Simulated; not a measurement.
**NO on Ta(100): change of the work function**

How does NO on the top site change the work function of Ta(100) as the layer fills?

Program: an electronic-structure code. Level of theory: plane-wave DFT, PBE, built-in PAW, in the first sound run; inputs show where later runs differ. Results are calculated unless marked as measured.

### 1. Set-up

The cell holds 5 atoms: 5 Ta. Cell: a = 3.310 Å, b = 3.310 Å, c = 24.620 Å, α = 90.0°, β = 90.0°, γ = 90.0°. Vacuum lies along c.

### 2. The clean slab

The bare slab comes first, as the zero from which every change is counted. The two lowest layers are held at bulk places and the upper ones relax. The dipole correction removes the false field that a one-sided slab makes across the periodic vacuum, so each face gets a flat vacuum level of its own.

File input.yaml:

```yaml
crystal:
  lattice:
    - [3.31, 0.0, 0.0]
    - [0.0, 3.31, 0.0]
    - [0.0, 0.0, 24.62]
  atoms:
    - { symbol: Ta, position: [0.0, 0.0, 0.3655564582] }
    - { symbol: Ta, position: [0.5, 0.5, 0.4327782291] }
    - { symbol: Ta, position: [0.0, 0.0, 0.5] }
    - { symbol: Ta, position: [0.5, 0.5, 0.5672217709] }
    - { symbol: Ta, position: [0.0, 0.0, 0.6344435418] }
kpoints:
  mp_grid: { grid: [9, 9, 1] }
hamiltonian:
  xc: pbe
scf:
  occupations: { method: fermi_dirac, width: 0.1 }
  convergence: { dr2_threshold: 1.0e-08 }
efield:
  axis: 3
  dipole_correction: true
  ramp_position: 0.97
  ramp_width: 0.06
relax:
  f_tol: 0.02
  max_steps: 60
  constraints: [{ sites: [0, 1] }]
output:
  write_potential: true
  write_density: true
  volumetric_format: npy
```

Run with:

```bash
> dft run input.yaml --threads 4 --pin off --max-ram 12288MiB --backend cpu --events-out ev --progress --plain --runs-dir out
```

Numbers of over 12 decimals in the logs are rounded to 6 here.

What it wrote:

```text
Engine: dft, x86_64-unknown-linux-gnu
Pseudopotentials: kind: paw
Pseudopotential: Ta, paw, valence charge 13, recommended cutoff 420 eV (normal), Ta.paw
Functional definition: PBE
  parameter kappa = 0.804
  parameter beta = 0.066725
  exchange = pbe_x(kappa = kappa, mu = beta*pi^2/3)
  correlation = pbe_c(beta = beta)
Crystal: 5 atoms, lattice volume = 269.739 Å³
Basis set: ecut = 420 eV, 5323 PW (Γ), exchange–correlation on 48×48×360 points (8 copies of the dense FFT grid, shifted against one another)
Bands: 39, of which v1, the nominal top of the filled ones, is band 33 counted from 1 (32 counted from 0)
Symmetry: 8 space group operations
k-points: 15 of 81
Non-local potential: Ta, projectors of the file, l = 0: 3, l = 1: 2, l = 2: 2, l = 3: 1
PAW form: soft (Blöchl's): semilocal exchange-correlation on the pseudo side does not see the compensation charge
PAW one-centre angular grid: Ta, 590 points (default); XC on 64 Gauss nodes
Initial density: superposition of atomic densities (neutral atoms: chi_scale 0, normalization atom), corrected by the library's trained network
Initial wavefunctions: pseudopotential atomic-orbital guess
Functional: x = pbe(κ = 0.804, μ = 0.219515), c = pbe(β = 0.066725)
SCF iter   1: F=—  HF=-49657.671416 eV  |F-HF|=—  |Δ(HF+E_count)|=         —  Δρ=7.64e-3  dr2=2.10e0  ethr=1.77e-3  p=0.000 e·Å  D=9.89e-14 V/Å  ΔV_dip=-0.00 eV  dr2_dipole=9.21e-8  V_vac-E_F(+/−)=4.07/4.07 eV  ⟨swp⟩=8.3  Hψ=2783  notcnv=0
efield: sawtooth ramp at fractional position 0.9700 (set: `efield.ramp_position`, or a place that a band, a saddle search or an elastic batch's reference lends), width 0.0600; the density the first Hamiltonian is built on has a dipole p = 0.000 e·Å; the dipole correction subtracts the counter field D = 9.89e-14 V/Å, which shifts the + side's vacuum level by -0.00 eV against the − side's; the planar-averaged density in the ramp window peaks in size at 2.5e-5 e/Å³
preconditioner: auto → LDOS  [metal: Δε(μ)=0.050 eV  Ē_g=3.326 eV  σ=0.100 eV  W_gap=0.12  n_scr=44 (ndim 8)  ℏωp=11.3 eV  f_vac=0.563  D(μ)=5.05/eV (n_scr^D=14)  β→1.0]
SCF iter   2: F=—  HF=-49657.604777 eV  |F-HF|=—  |Δ(HF+E_count)|=   6.66e-2  Δρ=4.13e-3  dr2=6.09e-1  ethr=1.77e-3  p=-0.000 e·Å  D=-1.68e-5 V/Å  ΔV_dip=0.00 eV  dr2_dipole=2.67e-8  V_vac-E_F(+/−)=3.87/3.87 eV  ⟨swp⟩=3.2  Hψ=844  notcnv=0
SCF iter   3: F=—  HF=-49657.585843 eV  |F-HF|=—  |Δ(HF+E_count)|=   1.89e-2  Δρ=6.42e-4  dr2=3.06e-3  ethr=9.36e-4  p=-0.000 e·Å  D=-5.33e-6 V/Å  ΔV_dip=0.00 eV  dr2_dipole=1.03e-9  V_vac-E_F(+/−)=3.94/3.94 eV  ⟨swp⟩=1.8  Hψ=629  notcnv=0
SCF iter   4: F=—  HF=-49657.586923 eV  |F-HF|=—  |Δ(HF+E_count)|=   1.08e-3  Δρ=2.50e-4  dr2=4.88e-4  ethr=4.71e-6  p=-0.000 e·Å  D=-1.10e-6 V/Å  ΔV_dip=0.00 eV  dr2_dipole=1.87e-10  V_vac-E_F(+/−)=3.94/3.94 eV  ⟨swp⟩=2.7  Hψ=830  notcnv=0
SCF iter   5: F=—  HF=-49657.586953 eV  |F-HF|=—  |Δ(HF+E_count)|=   2.98e-5  Δρ=7.03e-5  dr2=3.83e-5  ethr=7.50e-7  p=-0.000 e·Å  D=-4.89e-7 V/Å  ΔV_dip=0.00 eV  dr2_dipole=1.47e-10  V_vac-E_F(+/−)=3.95/3.95 eV  ⟨swp⟩=2.0  Hψ=792  notcnv=0
SCF iter   6: F=—  HF=-49657.586962 eV  |F-HF|=—  |Δ(HF+E_count)|=   8.65e-6  Δρ=1.81e-5  dr2=8.55e-6  ethr=5.90e-8  p=-0.000 e·Å  D=-1.58e-7 V/Å  ΔV_dip=0.00 eV  dr2_dipole=1.00e-11  V_vac-E_F(+/−)=3.95/3.95 eV  ⟨swp⟩=2.3  Hψ=888  notcnv=0
SCF iter   7: F=—  HF=-49657.587032 eV  |F-HF|=—  |Δ(HF+E_count)|=   7.04e-5  Δρ=6.55e-6  dr2=3.30e-7  ethr=1.31e-8  p=-0.000 e·Å  D=-3.43e-8 V/Å  ΔV_dip=0.00 eV  dr2_dipole=3.76e-13  V_vac-E_F(+/−)=3.95/3.95 eV  ⟨swp⟩=2.0  Hψ=741  notcnv=0
SCF iter   8: F=—  HF=-49657.587032 eV  |F-HF|=—  |Δ(HF+E_count)|=   6.89e-8  Δρ=1.81e-6  dr2=2.43e-8  ethr=5.08e-10  p=-0.000 e·Å  D=-8.33e-9 V/Å  ΔV_dip=0.00 eV  dr2_dipole=5.45e-14  V_vac-E_F(+/−)=3.95/3.95 eV  ⟨swp⟩=2.6  Hψ=1154  notcnv=0
SCF iter   9: F=-49657.587032 eV  HF=-49657.587032 eV  |F-HF|=6.98e-10  |Δ(HF+E_count)|=   2.44e-8  Δρ=5.89e-7  dr2=2.20e-9  ethr=1.54e-11  p=-0.000 e·Å  D=-8.02e-9 V/Å  ΔV_dip=0.00 eV  dr2_dipole=2.50e-14  V_vac-E_F(+/−)=3.95/3.95 eV  ⟨swp⟩=10.7  Hψ=4350  notcnv=0
SCF 1 converged in 9 iterations: F = -49657.587032 eV  dr2 = 2.20e-9
  greatest PAW one-centre occupation: 0.999 electrons in one spin orbital (limit 2), on the Ta atom at site 3 (counted from 0), in its partial waves of l = 0
relax step   1: F+E_penalty+E_count = -49657.58703238 eV  Δ(F+E_penalty+E_count) = +0.000e0 eV  max|allowed force component| = 1.426e0 eV/Å  Δτ_max = 0.0000 Å  (9 SCF iters, accepted)
Initial density: handed on by an earlier stage of this run
Initial wavefunctions: those handed on with the density
SCF iter   1: F=—  HF=-49657.969401 eV  |F-HF|=—  |Δ(HF+E_count)|=         —  Δρ=1.66e-2  dr2=7.26e0  ethr=3.10e-3  p=-0.000 e·Å  D=-6.69e-7 V/Å  ΔV_dip=0.00 eV  dr2_dipole=1.39e0  V_vac-E_F(+/−)=4.06/4.06 eV  ⟨swp⟩=7.3  Hψ=1811  notcnv=0
efield: sawtooth ramp at fractional position 0.9700 (set: `efield.ramp_position`, or a place that a band, a saddle search or an elastic batch's reference lends), width 0.0600; the density the first Hamiltonian is built on has a dipole p = -0.000 e·Å; the dipole correction subtracts the counter field D = -6.69e-7 V/Å, which shifts the + side's vacuum level by +0.00 eV against the − side's; the planar-averaged density in the ramp window peaks in size at 3.4e-6 e/Å³
preconditioner: auto → LDOS  [metal: Δε(μ)=0.063 eV  Ē_g=3.414 eV  σ=0.100 eV  W_gap=0.16  n_scr=44 (ndim 8)  ℏωp=11.3 eV  f_vac=0.572  D(μ)=4.70/eV (n_scr^D=12)  β→1.0]
SCF iter   2: F=—  HF=-49657.660142 eV  |F-HF|=—  |Δ(HF+E_count)|=   3.09e-1  Δρ=7.77e-3  dr2=7.41e-1  ethr=3.10e-3  p=0.013 e·Å  D=8.74e-3 V/Å  ΔV_dip=-0.22 eV  dr2_dipole=1.10e-4  V_vac-E_F(+/−)=3.78/4.00 eV  ⟨swp⟩=3.3  Hψ=1042  notcnv=0
SCF iter   3: F=—  HF=-49657.607470 eV  |F-HF|=—  |Δ(HF+E_count)|=   5.27e-2  Δρ=2.60e-3  dr2=1.10e-1  ethr=1.14e-3  p=0.011 e·Å  D=7.59e-3 V/Å  ΔV_dip=-0.19 eV  dr2_dipole=3.04e-3  V_vac-E_F(+/−)=3.79/3.98 eV  ⟨swp⟩=3.0  Hψ=897  notcnv=0
SCF iter   4: F=—  HF=-49657.597521 eV  |F-HF|=—  |Δ(HF+E_count)|=   9.95e-3  Δρ=3.79e-4  dr2=1.59e-3  ethr=1.70e-4  p=0.014 e·Å  D=9.51e-3 V/Å  ΔV_dip=-0.23 eV  dr2_dipole=2.98e-5  V_vac-E_F(+/−)=3.74/3.97 eV  ⟨swp⟩=2.0  Hψ=761  notcnv=0
SCF iter   5: F=—  HF=-49657.597015 eV  |F-HF|=—  |Δ(HF+E_count)|=   5.06e-4  Δρ=1.95e-4  dr2=5.33e-4  ethr=2.45e-6  p=0.017 e·Å  D=1.12e-2 V/Å  ΔV_dip=-0.28 eV  dr2_dipole=2.74e-5  V_vac-E_F(+/−)=3.70/3.97 eV  ⟨swp⟩=3.0  Hψ=973  notcnv=0
[...]
SCF iter   5: F=—  HF=-49657.738042 eV  |F-HF|=—  |Δ(HF+E_count)|=   1.93e-4  Δρ=1.23e-4  dr2=1.31e-4  ethr=1.22e-6  p=0.014 e·Å  D=9.22e-3 V/Å  ΔV_dip=-0.23 eV  dr2_dipole=1.12e-7  V_vac-E_F(+/−)=3.74/3.96 eV  ⟨swp⟩=2.6  Hψ=904  notcnv=0
SCF iter   6: F=—  HF=-49657.738040 eV  |F-HF|=—  |Δ(HF+E_count)|=   1.29e-6  Δρ=4.30e-5  dr2=2.29e-5  ethr=2.02e-7  p=0.012 e·Å  D=8.30e-3 V/Å  ΔV_dip=-0.20 eV  dr2_dipole=9.12e-6  V_vac-E_F(+/−)=3.76/3.96 eV  ⟨swp⟩=2.1  Hψ=788  notcnv=0
SCF iter   7: F=—  HF=-49657.738043 eV  |F-HF|=—  |Δ(HF+E_count)|=   3.02e-6  Δρ=1.02e-5  dr2=1.65e-6  ethr=3.52e-8  p=0.012 e·Å  D=7.97e-3 V/Å  ΔV_dip=-0.20 eV  dr2_dipole=2.97e-8  V_vac-E_F(+/−)=3.76/3.96 eV  ⟨swp⟩=2.1  Hψ=797  notcnv=0
SCF iter   8: F=—  HF=-49657.738115 eV  |F-HF|=—  |Δ(HF+E_count)|=   7.12e-5  Δρ=3.59e-6  dr2=1.21e-7  ethr=2.53e-9  p=0.012 e·Å  D=7.87e-3 V/Å  ΔV_dip=-0.19 eV  dr2_dipole=1.06e-9  V_vac-E_F(+/−)=3.77/3.96 eV  ⟨swp⟩=2.1  Hψ=813  notcnv=0
SCF iter   9: F=—  HF=-49657.738115 eV  |F-HF|=—  |Δ(HF+E_count)|=   2.46e-8  Δρ=1.35e-6  dr2=1.71e-8  ethr=1.54e-11  p=0.012 e·Å  D=7.85e-3 V/Å  ΔV_dip=-0.19 eV  dr2_dipole=5.06e-10  V_vac-E_F(+/−)=3.77/3.96 eV  ⟨swp⟩=11.7  Hψ=4713  notcnv=0
SCF iter  10: F=-49657.738115 eV  HF=-49657.738115 eV  |F-HF|=2.40e-10  |Δ(HF+E_count)|=   9.99e-9  Δρ=3.33e-7  dr2=1.53e-9  ethr=1.54e-11  p=0.012 e·Å  D=7.84e-3 V/Å  ΔV_dip=-0.19 eV  dr2_dipole=2.04e-15  V_vac-E_F(+/−)=3.77/3.96 eV  ⟨swp⟩=10.3  Hψ=4104  notcnv=0
SCF 3 converged in 10 iterations: F = -49657.738115 eV  dr2 = 1.53e-9
relax step   3: F+E_penalty+E_count = -49657.73811457 eV  Δ(F+E_penalty+E_count) = -1.410e-1 eV  max|allowed force component| = 1.827e-1 eV/Å  Δτ_max = 0.1675 Å  (10 SCF iters, accepted)
[...]
relax step   4: F+E_penalty+E_count = -49657.74034035 eV  Δ(F+E_penalty+E_count) = -2.226e-3 eV  max|allowed force component| = 6.699e-2 eV/Å  Δτ_max = 0.0495 Å  (9 SCF iters, accepted)
SCF iter   1: F=—  HF=-49657.742132 eV  |F-HF|=—  |Δ(HF+E_count)|=         —  Δρ=1.17e-3  dr2=3.16e-2  ethr=6.95e-4  p=0.012 e·Å  D=7.86e-3 V/Å  ΔV_dip=-0.19 eV  dr2_dipole=4.08e-3  V_vac-E_F(+/−)=3.77/3.97 eV  ⟨swp⟩=2.1  Hψ=896  notcnv=0
efield: sawtooth ramp at fractional position 0.9700 (set: `efield.ramp_position`, or a place that a band, a saddle search or an elastic batch's reference lends), width 0.0600; the density the first Hamiltonian is built on has a dipole p = 0.012 e·Å; the dipole correction subtracts the counter field D = 7.86e-3 V/Å, which shifts the + side's vacuum level by -0.19 eV against the − side's; the planar-averaged density in the ramp window peaks in size at 2.9e-6 e/Å³
preconditioner: auto → LDOS  [metal: Δε(μ)=0.024 eV  Ē_g=3.350 eV  σ=0.100 eV  W_gap=0.06  n_scr=44 (ndim 8)  ℏωp=11.3 eV  f_vac=0.570  D(μ)=4.85/eV (n_scr^D=14)  β→1.0]
SCF iter   2: F=—  HF=-49657.741657 eV  |F-HF|=—  |Δ(HF+E_count)|=   4.75e-4  Δρ=6.99e-4  dr2=1.37e-2  ethr=4.86e-5  p=0.014 e·Å  D=9.19e-3 V/Å  ΔV_dip=-0.23 eV  dr2_dipole=1.36e-3  V_vac-E_F(+/−)=3.74/3.96 eV  ⟨swp⟩=1.7  Hψ=746  notcnv=0
SCF iter   3: F=—  HF=-49657.741043 eV  |F-HF|=—  |Δ(HF+E_count)|=   6.14e-4  Δρ=1.62e-4  dr2=4.35e-4  ethr=2.10e-5  p=0.012 e·Å  D=8.31e-3 V/Å  ΔV_dip=-0.20 eV  dr2_dipole=5.53e-5  V_vac-E_F(+/−)=3.76/3.96 eV  ⟨swp⟩=2.0  Hψ=660  notcnv=0
SCF iter   4: F=—  HF=-49657.740993 eV  |F-HF|=—  |Δ(HF+E_count)|=   5.03e-5  Δρ=3.98e-5  dr2=2.26e-5  ethr=6.69e-7  p=0.012 e·Å  D=8.25e-3 V/Å  ΔV_dip=-0.20 eV  dr2_dipole=4.36e-6  V_vac-E_F(+/−)=3.76/3.96 eV  ⟨swp⟩=2.3  Hψ=823  notcnv=0
SCF iter   5: F=—  HF=-49657.740999 eV  |F-HF|=—  |Δ(HF+E_count)|=   6.06e-6  Δρ=9.83e-6  dr2=1.27e-6  ethr=3.47e-8  p=0.012 e·Å  D=8.18e-3 V/Å  ΔV_dip=-0.20 eV  dr2_dipole=7.00e-8  V_vac-E_F(+/−)=3.76/3.96 eV  ⟨swp⟩=2.6  Hψ=893  notcnv=0
SCF iter   6: F=—  HF=-49657.741073 eV  |F-HF|=—  |Δ(HF+E_count)|=   7.38e-5  Δρ=2.82e-6  dr2=1.17e-7  ethr=1.96e-9  p=0.012 e·Å  D=8.14e-3 V/Å  ΔV_dip=-0.20 eV  dr2_dipole=5.48e-8  V_vac-E_F(+/−)=3.76/3.96 eV  ⟨swp⟩=2.3  Hψ=877  notcnv=0
SCF iter   7: F=-49657.741073 eV  HF=-49657.741073 eV  |F-HF|=6.91e-10  |Δ(HF+E_count)|=   1.93e-8  Δρ=8.42e-7  dr2=7.70e-9  ethr=1.54e-11  p=0.012 e·Å  D=8.11e-3 V/Å  ΔV_dip=-0.20 eV  dr2_dipole=1.80e-9  V_vac-E_F(+/−)=3.76/3.96 eV  ⟨swp⟩=9.9  Hψ=4705  notcnv=0
SCF 5 converged in 7 iterations: F = -49657.741073 eV  dr2 = 7.70e-9
relax step   5: F+E_penalty+E_count = -49657.74107288 eV  Δ(F+E_penalty+E_count) = -7.325e-4 eV  max|allowed force component| = 8.224e-3 eV/Å  Δτ_max = 0.0188 Å  (7 SCF iters, accepted)
NSCF: frozen V_eff on 15 k-points
the band table was solved once a step of the walk had ended and its energy, with any forces and stress, was formed, with the checks that follow a solve (2707 applications of the Hamiltonian). They found nothing against the state; the energy, forces and stress were not computed again (output.eigenvalues in the input reference)
WARN: The output density's exchange-correlation potential varies sharply where the density is thin. Do not read a vacuum level from v_tot or v_xc, or from such a field of the output density. On a cell that repeats whose density bears no net charge and no dipole along the vacuum's axis use v_es (v_loc + v_h of the components); under efield.dipole_correction with no amplitude use v_es + v_field, which holds any externa [...]
SCF converged after 7 iterations
Free energy (F): -49657.741073 eV
Harris-Foulkes:  -49657.741073 eV  (|F-HF|=6.91e-10)
Internal energy: -49657.577417 eV  (E = F + TS)
E sigma→0 (E₀):  -49657.659245 eV
Entropy (-TS):   -0.163656 eV (-32.731 meV/atom)
Fermi energy:    3.905147 eV
Dipole field:    D = 0.008065 V/Å  (p = 0.012022 e·Å, saw-weighted, corrected)
Work function:   Φ+ = 3.7655 eV   Φ− = 3.9640 eV
Levels:          The Fermi level and band energies are counted from a zero that moves with the ramp; work functions are not
--- Per-component energies (eV) ---
  E_band       = -1498.162823
  E_kinetic    = 1819.863857
  E_local      = -67324.336058  (includes V_loc(G=0)·N_el)
  E_nonlocal   = 73.941549
  E_hartree    = 32753.870033
  E_xc         = -1086.490539
  E_vxc        = -1012.432374  (∫ρ·V_xc dr)
  E_paw        = -41981.997804  (= ΣΔE_a)
  E_vpaw       = -562.968547  (= ΣTr[D̂ρ^β])
  E_aug_tail   = 0.000731  (compensation charges beyond the density's cutoff)
  E_efield     = 0.000048  (sawtooth field / dipole correction)
  E_vefield    = 0.011015  (∫n·V_field dr)
  E_ewald      = 26087.570767
  E_smearing   = -0.163656  (= −TS)
  E_closure    = -0.000000  (closes the sum)
  Σ components = -49657.741073   (vs F -49657.741073, Δ=0.00e0)
--- Forces (eV/Å), atoms counted from 1 ---
  atom   1  Ta     0.00000000     0.00000000     1.36611320
  atom   2  Ta    -0.00000000     0.00000000    -1.35868029
  atom   3  Ta     0.00000000     0.00000000    -0.00822437
  atom   4  Ta    -0.00000000     0.00000000     0.00800363
  atom   5  Ta    -0.00000000     0.00000000    -0.00717341
  max |Σ_I F_I| component: 3.88e-5 eV/Å
--- Band table (eV; the first three rows and the last of 15) ---
  k-point 0: bands = [... 29 lower, 3.9340, 4.3483, 4.3483, 4.4522, 4.5664, 4.5664, 4.9817, 5.0054, ... 2 higher]
  k-point 1: bands = [... 29 lower, 3.8567, 3.8605, 4.0692, 4.1996, 4.5480, 4.6220, 4.7002, 4.9466, ... 2 higher]
  k-point 2: bands = [... 29 lower, 3.2498, 3.4344, 3.6731, 4.0826, 4.2626, 4.3790, 4.9961, 5.3365, ... 2 higher]
  k-point 14: bands = [... 29 lower, 2.6925, 2.7147, 3.5400, 3.7094, 5.5045, 5.6313, 5.8565, 5.8573, ... 2 higher]
--- Relaxed structure (5 steps of the walk, 5 accepted, 0 SCFs on fresh bases) ---
  F+E_penalty+E_count = -49657.74107288 eV   max|allowed force component| = 8.224e-3 eV/Å
  atoms:
    - { symbol: Ta, position: [0.0, 0.0, 0.3655564582] }
    - { symbol: Ta, position: [0.5, 0.5, 0.4327782291] }
    - { symbol: Ta, position: [0, 0.0, 0.500535] }
    - { symbol: Ta, position: [0.5, 0.5, 0.569149] }
    - { symbol: Ta, position: [0, 0.0, 0.627752] }
```

It took 15 s on 4 threads of Intel Xeon Platinum 8375C at 2.90GHz (Ice Lake), shared host; peak memory 0.64 GiB.

Step by step:

```csv
step,energy less that of the first step (eV),largest force component (eV/Å)
1,0.0000,1.4257
2,-0.0100,1.9585
3,-0.1511,0.1827
4,-0.1533,0.0670
5,-0.1540,0.0082
```

Forces are held to the 8 operations that the run works with; a distortion that breaks them can't arise in this run.

The atoms that moved most (Å):

```csv
atom,dx,dy,dz,length
Ta5,0.000,0.000,-0.165,0.165
Ta4,0.000,0.000,0.047,0.047
Ta3,0.000,0.000,0.013,0.013
```

The relaxed structure:

```xyz
5
Lattice="3.3100 0.0000 0.0000 0.0000 3.3100 0.0000 0.0000 0.0000 24.6200" Properties=species:S:1:pos:R:3
Ta    0.0000    0.0000    9.0000
Ta    1.6550    1.6550   10.6550
Ta    0.0000    0.0000   12.3232
Ta    1.6550    1.6550   14.0124
Ta    0.0000    0.0000   15.4553
```

Numbers from this step:

```
energy at zero smearing        : -49657.6592 eV
work function, upper face      : 3.765 eV
work function, lower face      : 3.964 eV
dipole along the normal        : 0.01202 e·Å
step between the vacuum levels : -0.1986 eV
```

Running mean over 1.655 Å of the planar mean; the ramp of the sawtooth is left out. The electron's electrostatic potential energy less the Fermi level by z:

z (Å), electron's electrostatic potential energy less the Fermi level (eV) and a bar from the least value:
```
      3.5        4.0 ##############################
      4.0        4.0 ##############################
      4.5        4.0 ##############################
      5.0        3.9 ##############################
      5.5        3.9 ##############################
      6.0        3.8 ##############################
      6.5        3.6 #############################
      7.0        3.0 ############################
      7.5        1.2 #########################
      8.0       -2.6 ##################
      8.5       -7.3 #########
      9.0       -9.8 ####
      9.5      -10.3 ###
     10.0      -10.2 ###
     10.5      -10.1 ###
     11.0      -10.0 ####
     11.5      -10.0 ####
     12.0      -10.1 ###
     12.5      -10.0 ####
     13.0       -9.8 ####
     13.5      -10.0 ####
     14.0      -10.7 ##
     14.5      -11.9 
     15.0      -11.9 
     15.5      -10.3 ###
     16.0       -6.9 #########
     16.5       -2.1 ##################
     17.0        1.4 #########################
     17.5        3.0 ############################
     18.0        3.5 #############################
     18.5        3.7 #############################
     19.0        3.7 ##############################
     19.5        3.8 ##############################
     20.0        3.8 ##############################
     20.5        3.8 ##############################
     21.0        3.8 ##############################
     21.5        3.8 ##############################
```

The relaxation took 5 steps and lowered the energy by 0.15 eV; the largest force on the free atoms ends at 0.0082 eV/Å.

The work function of the upper face is 3.77 eV.

(Part 1 of 5 ends here.)

[Logs are printed without paths, hosts, clocks, repeated set-up lines and the standing remarks that a program may print on its own settings, such as how far it seeks lower states.]

[Hosts, paths, dates, database ids (printed as entryN), source tags and the programs' standing remarks are cut or masked in the printed files.]

[Maps of the electrostatic potential energy from the program leave out the sawtooth potential of an applied field or a dipole correction, so their vacuum need not be flat; planar profiles and work functions include it.]
